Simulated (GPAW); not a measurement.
Computed results, one entry a study.

```cif
data_site2
_symmetry_space_group_name_H-M 'P 1'
_symmetry_Int_Tables_number 1
_cell_length_a 3.7925
_cell_length_b 3.7925
_cell_length_c 21.2459
_cell_angle_alpha 90.000
_cell_angle_beta 90.000
_cell_angle_gamma 120.000
_cell_volume 264.64
loop_
_atom_site_label
_atom_site_type_symbol
_atom_site_fract_x
_atom_site_fract_y
_atom_site_fract_z
_atom_site_occupancy
Te1 Te 0.66667 0.33333 0.42361 1
Si2 Si 0.00000 0.00000 0.50000 1
Te3 Te 0.33333 0.66667 0.57639 1
_calc_subject 'Screening of a field by 1T-SiTe2 monolayer'
_calc_method 'GPAW, PAW setups; slab in vacuum (and 2 further levels or steps)'
_calc_program 'GPAW 26.7.0'
_calc_settings_of_one_run 'mode pw, cutoff 400 eV, PBE, k mesh (9, 9), fermi-dirac smearing, smearing width 0.05 eV, nbands 200, dipole on, probe 6.8 Å, vac 9 Å'
_calc_cost '10 runs, 8.1 min in all on 1 thread of Intel Xeon Platinum 8488C (Sapphire Rapids), shared host (the runs of this entry)'
_calc_notes 'The layer’s cell and atoms come from the relaxation; spin-orbit coupling and temperature are left out.'
_calc_work_function_upper_and_lower_face '4.768 and 4.762 eV'
_calc_dipole_along_the_normal '-0.0010 e Å, near the numerical noise'
_calc_induced_dipole_per_field '0.409 e Å per V/Å'
_calc_out_of_plane_polarisability_per_area_alpha_eps_0_a '5.95 Å'
```

[Logs are printed without paths, hosts, clocks, repeated set-up lines and the standing remarks that a program may print on its own settings, such as how far it seeks lower states.]

[Hosts, paths, dates, database ids (printed as entryN), source tags and the programs' standing remarks are cut or masked in the printed files.]
